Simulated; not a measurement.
# The stack of 1T-SbSI under antimonene, upper layer turned by 180° under a gate, part 3 of 4

Wanted: Fermi level and gate voltage of the stack of 1T-SbSI under antimonene, upper layer turned by 180° as it is charged.

Plane-wave DFT, PBE-D3(BJ), built-in PAW (the session's first sound run).

So far. Step 6 (Gated layer, added electrons 8×10¹³ per cm², start …): Against the uncharged case this takes +5.57 V.

**7. Gated layer, added electrons -8×10¹³ per cm², start atoms**

Contents of input.yaml:

```yaml
crystal:
  lattice:
    - [4.1199089969, 0.0, 0.0]
    - [-2.0599544984, 3.5679458526, 0.0]
    - [0.0, 0.0, 44.8285777671]
  atoms:
    - { symbol: I, position: [0.6666666667, 0.3333333333, 0.4182599791] }
    - { symbol: Sb, position: [0.0, 0.0, 0.4649358068] }
    - { symbol: S, position: [0.3333333333, 0.6666666667, 0.4940329802] }
    - { symbol: Sb, position: [0.6666666667, 0.3333333333, 0.5456700816] }
    - { symbol: Sb, position: [0.0, 0.0, 0.5817400209] }
  periodic: [true, true, false]
  symmetry: { detect: true }
total_charge: 0.117597
kpoints:
  mp_grid: { grid: [54, 54, 1] }
hamiltonian:
  xc: pbe
  dispersion: d3bj
scf:
  occupations: { method: fermi_dirac, width: 0.05 }
  convergence: { dr2_threshold: 1.0e-10 }
output:
  forces: true
  eigenvalues: true
  write_potential: true
  write_density: true
  volumetric_format: npy
external_charges:
  - { charge: 0, barrier: 10, axis: 3, height: 29.579, sigma: 0.25 }
  - { charge: -0.117597, axis: 3, height: 31.079, sigma: 0.5 }
```

The run is started by

```sh
$ dft run input.yaml --threads 4 --pin off --max-ram 12288MiB --backend cpu --events-out ev --progress --plain --runs-dir out
```

Numbers of over 12 decimals in the logs are rounded to 6 here.

What it wrote:

```text
[...]
Crystal: 5 atoms, lattice volume = 658.963 Å³
Basis set: ecut = 420 eV, 12713 PW (Γ), exchange–correlation on 60×60×600 points (8 copies of the dense FFT grid, shifted against one another)
Bands: 41, of which v1, the nominal top of the filled ones, is band 34 counted from 1 (33 counted from 0)
Symmetry: 6 space group operations
[...]
k-points: 271 of 2916 (time reversal used)
[...]
--- Band table (eV; the first three rows and the last of 271) ---
  k-point 0: bands = [... 30 lower, -9.1536, -7.5216, -7.5216, -7.1856, -6.7417, -6.2888, -6.2888, -5.3461, ... 3 higher]
  k-point 1: bands = [... 30 lower, -9.1545, -7.5690, -7.5293, -7.1759, -6.7221, -6.2946, -6.2837, -5.3113, ... 3 higher]
  k-point 2: bands = [... 30 lower, -9.1575, -7.6878, -7.5523, -7.1615, -6.6821, -6.2922, -6.2685, -5.2225, ... 3 higher]
  k-point 270: bands = [... 30 lower, -9.9141, -9.4679, -8.8849, -8.5004, -5.9110, -5.0254, -4.9979, -4.5115, ... 3 higher]
[key lines of the parts left out:]
SCF converged after 15 iterations
Free energy (F): -27869.822778 eV
Fermi energy:    -7.367844 eV
```

Run time: 6.3 min. Hardware: 4 threads of Arm Neoverse V1, shared host; peak memory 4.6 GiB; 25 min of CPU time.

Against the uncharged case this takes -5.82 V.

**8. Gated layer, added electrons 15×10¹³ per cm²**

input.yaml, the sections that differ from step 7:

```yaml
total_charge: -0.220494
kpoints:
  mp_grid: { grid: [54, 54, 1] }
  band_path:
    path: [[0, 0, 0], [0.5, 0, 0], [0.33333333, 0.33333333, 0], [0, 0, 0]]
    npoints: 16
output:
  forces: true
  eigenvalues: true
  dos: { projected: true, e_range: [-3, 3], de: 0.01 }
  write_potential: true
  write_density: true
  volumetric_format: npy
  elf: true
external_charges:
  - { charge: 0, barrier: 10, axis: 3, height: 29.579, sigma: 0.25 }
  - { charge: 0.220494, axis: 3, height: 31.079, sigma: 0.5 }
# crystal, hamiltonian, scf: as in step 7
```

What it wrote:

```text
[...]
Crystal: 5 atoms, lattice volume = 658.963 Å³
Basis set: ecut = 420 eV, 12713 PW (Γ), exchange–correlation on 60×60×600 points (8 copies of the dense FFT grid, shifted against one another)
Bands: 41, of which v1, the nominal top of the filled ones, is band 34 counted from 1 (33 counted from 0)
Symmetry: 6 space group operations
[...]
k-points: 271 of 2916 (time reversal used)
[...]
--- Band table (eV; the first three rows and the last of 271) ---
  k-point 0: bands = [... 30 lower, -1.7240, -0.5530, -0.5530, -0.4616, 0.3788, 1.0687, 1.0687, 1.6251, ... 3 higher]
  k-point 1: bands = [... 30 lower, -1.7250, -0.6787, -0.5611, -0.3658, 0.3951, 1.0511, 1.0742, 1.6634, ... 3 higher]
  k-point 2: bands = [... 30 lower, -1.7283, -0.8600, -0.5849, -0.2760, 0.4395, 1.0222, 1.0907, 1.7532, ... 3 higher]
  k-point 270: bands = [... 30 lower, -2.6506, -2.5414, -1.8271, -1.3304, 1.0837, 2.1620, 2.3258, 2.5201, ... 3 higher]
[key lines of the parts left out:]
SCF converged after 14 iterations
Free energy (F): -27870.542859 eV
Fermi energy:    0.674870 eV
```

Elapsed: 6.5 min, on 4 threads; peak memory 4.5 GiB.

Against the uncharged case this takes +9.67 V.

**9. Gated layer, added electrons -15×10¹³ per cm²**

Changes to input.yaml since step 8:

```diff
@@ -13,3 +13,3 @@
   symmetry: { detect: true }
-total_charge: -0.220494
+total_charge: 0.220494
 kpoints:
@@ -35,2 +35,2 @@
   - { charge: 0, barrier: 10, axis: 3, height: 29.579, sigma: 0.25 }
-  - { charge: 0.220494, axis: 3, height: 31.079, sigma: 0.5 }
+  - { charge: -0.220494, axis: 3, height: 31.079, sigma: 0.5 }
```

What it wrote:

```text
[...]
Crystal: 5 atoms, lattice volume = 658.963 Å³
Basis set: ecut = 420 eV, 12713 PW (Γ), exchange–correlation on 60×60×600 points (8 copies of the dense FFT grid, shifted against one another)
Bands: 41, of which v1, the nominal top of the filled ones, is band 34 counted from 1 (33 counted from 0)
Symmetry: 6 space group operations
[...]
k-points: 271 of 2916 (time reversal used)
[...]
--- Band table (eV; the first three rows and the last of 271) ---
  k-point 0: bands = [... 30 lower, -11.6258, -9.9315, -9.9315, -9.6160, -9.0598, -8.7526, -8.7526, -7.7491, ... 3 higher]
  k-point 1: bands = [... 30 lower, -11.6268, -9.9720, -9.9392, -9.6078, -9.0497, -8.7537, -8.7476, -7.7144, ... 3 higher]
  k-point 2: bands = [... 30 lower, -11.6297, -10.0777, -9.9618, -9.5930, -9.0374, -8.7358, -8.7326, -7.6251, ... 3 higher]
  k-point 270: bands = [... 30 lower, -12.3537, -11.8666, -11.2932, -10.8910, -8.3195, -7.4898, -7.4374, -6.8844, ... 3 higher]
[key lines of the parts left out:]
SCF converged after 13 iterations
Free energy (F): -27868.590393 eV
Fermi energy:    -9.847468 eV
```

Wall time 7 min (4 threads); peak memory 4.5 GiB; 28 min of CPU time.

The density of states has structure finer than the step of the table below, so its rows give means over 0.1 eV, whole bins alone (the curve runs from -3 to 1.99 eV). Peaks (eV: height): -2.44: 11.9, -2.38: 7.30, -2.02: 8.56, -1.78: 6.77, -1.38: 9.40, -0.07: 7.65, 1.60: 8.02.

Density of states against energy, zero at the Fermi level; means over each step:

```
energy (eV)  density of states (states/eV a cell)
       -2.9                                  3.33
       -2.8                                  3.62
       -2.7                                  2.84
       -2.6                                  3.96
       -2.5                                  4.80
       -2.4                                  6.43
       -2.3                                  3.72
       -2.2                                  3.98
       -2.1                                  4.40
       -2.0                                  6.76
       -1.9                                  6.18
       -1.8                                  4.97
       -1.7                                  4.34
       -1.6                                 0.910
       -1.5                                  4.34
       -1.4                                  6.44
       -1.3                                  3.49
       -1.2                                  1.83
       -1.1                                  2.24
       -1.0                                  2.42
       -0.9                                  1.99
       -0.8                                  3.14
       -0.7                                  2.70
       -0.6                                  2.17
       -0.5                                  1.91
       -0.4                                  1.75
       -0.3                                  1.67
       -0.2                                  1.77
       -0.1                                  3.22
        0.0                                  1.03
        0.1                                 0.480
        0.2                                 0.556
        0.3                                 0.212
        0.4                                     0
        0.5                                     0
        0.6                                     0
        0.7                                     0
        0.8                                 0.459
        0.9                                  2.15
        1.0                                  3.84
        1.1                                  3.67
        1.2                                  2.85
        1.3                                  2.79
        1.4                                  2.73
        1.5                                  2.97
        1.6                                  4.04
        1.7                                  1.57
        1.8                                  3.53
        1.9                                  5.42
```

Against the uncharged case this takes -10.77 V.

**10. The series together**

This step: plane-wave DFT, PBE-D3(BJ), built-in PAW; charging by gates.

The potential behind each gate is read from every run and counted from the uncharged case.

Voltage on the gate against the layer's Fermi level, from the uncharged case. The gate voltage by added electrons:

```
added electrons (10¹³ per cm²)  gate voltage (V)
                         -15.0             -10.8
                          -8.0             -5.82
                          -3.0             -2.27
                           0.0                 0
                           3.0              2.28
                           8.0              5.57
                          15.0              9.67
```

Charge step over voltage step between neighbouring densities. Total capacitance against added electrons:

```csv
added electrons (10¹³ per cm²),total capacitance (µF/cm²)
-11.50,2.27
-5.50,2.25
-1.50,2.12
1.50,2.11
5.50,2.44
11.50,2.74
```

Work function of the face away from the gate. Table of work function of the far face by added electrons:

```
added electrons (1e13 /cm²)  work function of the far face (eV)
                      -15.0                                4.65
                       -8.0                                4.64
                       -3.0                                4.55
                        0.0                                4.31
                        3.0                                4.04
                        8.0                                4.01
                       15.0                                4.05
```

By hand: 10¹³ electrons per cm² are 0.001 e/Å², which by Gauss's law end a field of 0.181 V/Å. At 15×10¹³ holes per cm² the field towards a gate is 2.714 V/Å, which over the 5 Å from the outer atoms would drop 13.57 V; the run needs 10.77 V.

**11. Relaxing the charged layer**

This step: plane-wave DFT, PBE-D3(BJ), built-in PAW.

The charged layer is pulled towards the gate and its bonds change, so the atoms are relaxed with one height held.

input.yaml, the sections that differ from step 9:

```yaml
kpoints:
  mp_grid: { grid: [18, 18, 1] }
scf:
  occupations: { method: fermi_dirac, width: 0.05 }
  convergence: { dr2_threshold: 1.0e-09 }
relax:
  f_tol: 0.003
  max_steps: 50
  constraints: [{ site: 2, fix: z }]
output:
  write_potential: true
  write_density: true
  volumetric_format: npy
# crystal, total_charge, hamiltonian, external_charges: as in step 9
```

What it wrote:

```text
Engine: dft, aarch64-unknown-linux-gnu
Pseudopotentials: kind: paw
Pseudopotential: I, paw, valence charge 17, recommended cutoff 420 eV (normal), I.paw
Pseudopotential: Sb, paw, valence charge 15, recommended cutoff 420 eV (normal), Sb.paw
Pseudopotential: S, paw, valence charge 6, recommended cutoff 420 eV (normal), S.paw
Functional definition: PBE
  parameter kappa = 0.804
  parameter beta = 0.066725
  exchange = pbe_x(kappa = kappa, mu = beta*pi^2/3)
  correlation = pbe_c(beta = beta)
Crystal: 5 atoms, lattice volume = 658.963 Å³
Basis set: ecut = 420 eV, 12713 PW (Γ), exchange–correlation on 60×60×600 points (8 copies of the dense FFT grid, shifted against one another)
Bands: 41, of which v1, the nominal top of the filled ones, is band 34 counted from 1 (33 counted from 0)
Symmetry: 6 space group operations
Space group: P3m1 (ITA 156), of the structure as read, at distance tolerance 8.7e-5 Å
k-points: 37 of 324 (time reversal used)
Non-local potential: I, projectors of the file, l = 0: 2, l = 1: 2, l = 2: 2, l = 3: 2
Non-local potential: Sb, projectors of the file, l = 0: 2, l = 1: 2, l = 2: 2, l = 3: 2
Non-local potential: S, projectors of the file, l = 0: 2, l = 1: 2, l = 2: 2
PAW form: soft (Blöchl's): semilocal exchange-correlation on the pseudo side does not see the compensation charge
PAW one-centre angular grid: I, 590 points (default); XC on 64 Gauss nodes
PAW one-centre angular grid: Sb, 590 points (default); XC on 64 Gauss nodes
PAW one-centre angular grid: S, 110 points (default); XC on 64 Gauss nodes
Initial density: superposition of atomic densities (neutral atoms: chi_scale 0, normalization atom, screened)
Initial wavefunctions: pseudopotential atomic-orbital guess
Functional: x = pbe(κ = 0.804, μ = 0.219515), c = pbe(β = 0.066725)
SCF iter   1: F=—  HF=-27869.054856 eV  |F-HF|=—  |Δ(HF+E_count)|=         —  Δρ=1.19e-2  dr2=2.50e0  ethr=3.10e-3  ⟨swp⟩=23.1  Hψ=12707  notcnv=0
preconditioner: auto → LDOS  [metal: Δε(μ)=0.084 eV  Ē_g=8.478 eV  σ=0.050 eV  W_gap=0.40  n_scr=80 (ndim 8)  ℏωp=7.6 eV  f_vac=0.750  D(μ)=1.19/eV (n_scr^D=8)  β→1.0]
SCF iter   2: F=—  HF=-27869.246653 eV  |F-HF|=—  |Δ(HF+E_count)|=   1.92e-1  Δρ=1.26e-2  dr2=4.46e0  ethr=3.10e-3  ⟨swp⟩=4.9  Hψ=3542  notcnv=0  defer=57
SCF iter   3: F=—  HF=-27868.594539 eV  |F-HF|=—  |Δ(HF+E_count)|=   6.52e-1  Δρ=1.88e-3  dr2=9.03e-2  ethr=3.10e-3  ⟨swp⟩=4.6  Hψ=3236  notcnv=0  defer=54
SCF iter   4: F=—  HF=-27868.592212 eV  |F-HF|=—  |Δ(HF+E_count)|=   2.33e-3  Δρ=7.66e-4  dr2=9.06e-3  ethr=1.33e-4  ⟨swp⟩=4.4  Hψ=3629  notcnv=0  defer=34
SCF iter   5: F=—  HF=-27868.590595 eV  |F-HF|=—  |Δ(HF+E_count)|=   1.62e-3  Δρ=2.77e-4  dr2=3.49e-3  ethr=1.34e-5  ⟨swp⟩=3.5  Hψ=3396  notcnv=0  defer=34
[...]
relax step   1: F+E_penalty+E_count = -27868.59037074 eV  Δ(F+E_penalty+E_count) = +0.000e0 eV  max|allowed force component| = 2.328e-1 eV/Å  Δτ_max = 0.0000 Å  (12 SCF iters, accepted)
[...]
relax step   2: F+E_penalty+E_count = -27868.63463421 eV  Δ(F+E_penalty+E_count) = -4.426e-2 eV  max|allowed force component| = 2.663e-1 eV/Å  Δτ_max = 0.1948 Å  (10 SCF iters, accepted)
[...]
relax step   4: F+E_penalty+E_count = -27868.68785172 eV  Δ(F+E_penalty+E_count) = -2.054e-2 eV  max|allowed force component| = 5.493e-2 eV/Å  Δτ_max = 0.2000 Å  (11 SCF iters, accepted)
Step failed. What follows is not a result of the run: it is the report of the last solve that finished, which converged after 11 SCF iterations.
Free energy (F): -27868.687852 eV
Harris-Foulkes:  -27868.687852 eV  (|F-HF|=3.59e-9)
Internal energy: -27868.676149 eV  (E = F + TS)
E sigma→0 (E₀):  -27868.682000 eV
Entropy (-TS):   -0.011703 eV (-2.341 meV/atom)
Fermi energy:    -9.028113 eV
--- Per-component energies (eV) ---
  E_band       = -2088.473512
  E_kinetic    = 910.909852
  E_local      = -225275.672692  (includes V_loc(G=0)·N_el, less the net charge's constant)
  E_nonlocal   = 1021.914655
  E_hartree    = 111699.347758
  E_xc         = -637.202841
  E_vxc        = -499.999611  (∫ρ·V_xc dr)
  E_paw        = -19138.747183  (= ΣΔE_a)
  E_vpaw       = -1898.009554  (= ΣTr[D̂ρ^β])
  E_aug_tail   = -0.000015  (compensation charges beyond the density's cutoff)
  E_net_charge = -1.676812  (net-charge term, which sets the zero of the potential)
  E_vnet       = 1030.898564  (what that term's constant and any electrons beyond the count give E_band)
  E_ewald      = 103553.086356
  E_disp       = -1.531042  (pairwise vdW)
  E_ext_elec   = -777.210191  (electrons and external charges)
  E_ext_ions   = 778.190420  (ions and external charges)
  E_ext_chg    = -0.084414  (external charges among themselves)
  E_smearing   = -0.011703  (= −TS)
  E_closure    = 0.000000  (closes the sum)
  Σ components = -27868.687852   (vs F -27868.687852, Δ=0.00e0)
--- Forces (eV/Å), atoms and charges each counted from 1 ---
  atom   1  I     -0.00000000     0.00000000    -0.01529297
  atom   2  Sb     0.00000000     0.00000000    -0.03014368
  atom   3  S     -0.00000000    -0.00000000     0.23465340
  atom   4  Sb     0.00000000    -0.00000000     0.05492829
  atom   5  Sb    -0.00000000     0.00000000     0.02201942
  external charge   1     0.00000000     0.00000000     0.03308770
  external charge   2     0.00000000     0.00000000    -0.29925314
  max |Σ_I F_I| component, the external charges' with the atoms': 9.97e-7 eV/Å
--- Band table (eV; the first three rows and the last of 37) ---
  k-point 0: bands = [... 30 lower, -10.8223, -8.9526, -8.9526, -8.7528, -8.6016, -7.9047, -7.9047, -7.0522, ... 3 higher]
  k-point 1: bands = [... 30 lower, -10.8287, -9.2799, -9.0285, -8.7846, -8.5050, -7.8656, -7.8525, -6.7753, ... 3 higher]
  k-point 2: bands = [... 30 lower, -10.6698, -9.8750, -9.2254, -8.9452, -8.3361, -7.7060, -7.6523, -6.6849, ... 3 higher]
  k-point 36: bands = [... 30 lower, -11.6399, -10.7892, -10.6577, -10.2724, -7.4715, -6.6520, -6.6115, -6.5044, ... 3 higher]
End of that report.
Error: external_charges[1], a sheet, lies 4.24 Å from atom 4 (Sb), within 1.40 Å plus six of its widths, and a PAW file's own terms there do not include the sheet; place the sheet farther away
```

Run time: 2.4 min. Hardware: 4 threads; peak memory 1.4 GiB.

The run ended with an error before the relaxation met all its tests.

The program's message: “Error: external_charges[1], a sheet, lies 4.24 Å from atom 4 (Sb), within 1.40 Å plus six of its widths, and a PAW file's own terms there do not include the sheet; place the sheet farther away”

(Part 3 of 4 ends here.)

[Logs are printed without paths, hosts, clocks, repeated set-up lines and the standing remarks that a program may print on its own settings, such as how far it seeks lower states.]

[Hosts, paths, dates, database ids (printed as entryN), source tags and the programs' standing remarks are cut or masked in the printed files.]

[Maps of the electrostatic potential energy from the program leave out the sawtooth potential of an applied field or a dipole correction, so their vacuum need not be flat; planar profiles and work functions include it.]

[The density of states shown here was stored with 400 of the rows of the run's finer table, so its peaks can read low, often by over a quarter, or be missed, and its means over a window can be off by a tenth or more.]
